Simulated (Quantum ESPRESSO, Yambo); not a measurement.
Te2Pt (1T monolayer), treated twice.

The cell holds 3 atoms: 1 Pt and 2 Te. Cell: a = 4.026 Å, b = 4.026 Å, c = 16.000 Å, α = 90.0°, β = 90.0°, γ = 120.0°. Vacuum lies along c.

```xyz
3
Lattice="4.0264 0.0000 0.0000 -2.0132 3.4869 0.0000 0.0000 0.0000 16.0000" Properties=species:S:1:pos:R:3
Pt    0.0000    0.0000    8.0000
Te    0.0000    2.3246    9.3924
Te    2.0132    1.1623    6.6076
```

The structure was relaxed with PBE. The runs that relaxed it are not among those shown. Spin-orbit coupling is left out unless a run names it.

The first (Yambo, G0W0 on PBE, norm-conserving files, 6×6×1 mesh, 171 bands, screening to 108.8 eV, Godby-Needs plasmon pole) moved the gap on the mesh from 0.99 eV to 1.85 eV.

**Question.** What gap does the second give (Yambo, G0W0 on PBE, norm-conserving files, 6×6×1 mesh, 331 bands, screening to 136.1 eV, Godby-Needs plasmon pole)?

1.87 eV, that is +0.03 eV from the first. More bands and a higher cutoff deepen the correlation part, unequally for the two edges.

In the G0W0 run levels were corrected at 2 k points alone, so a gap called «on the mesh» is the least over those, and an edge elsewhere would be missed.

A denser mesh or path gives a starting gap of 0.75 eV: the GW mesh misses a band edge, so its gaps are not the fundamental one.

Measured cost of this study's runs, whether or not they are used above (PBE, Te2Pt, 3 atoms, cutoff 88 Ry), all on 8 MPI ranks of Arm Neoverse V2, shared host:

| program | run | k-mesh | bands | wall time |
| --- | --- | --- | --- | --- |
| Quantum ESPRESSO's pw.x | SCF | 9×9×1 | – | 30 s |
| Quantum ESPRESSO's pw.x | states at fixed density | 6×6×1 | 331 | 1.9 min |

Each time is that of one step. Some steps read the files of earlier runs, which need not all be listed here.

[Paths, hosts, dates, memory and timing lines, banners, echoed tables and standing remarks are left out of the program output.]

[Logs are printed without paths, hosts, clocks, repeated set-up lines and the standing remarks that a program may print on its own settings, such as how far it seeks lower states.]

[Runs of the session that timed out or met a known fault of the program may be left out.]

[Hosts, paths, dates, database ids (printed as entryN), source tags and the programs' standing remarks are cut or masked in the printed files.]

[This study's Quantum ESPRESSO runs used version 7.5.]
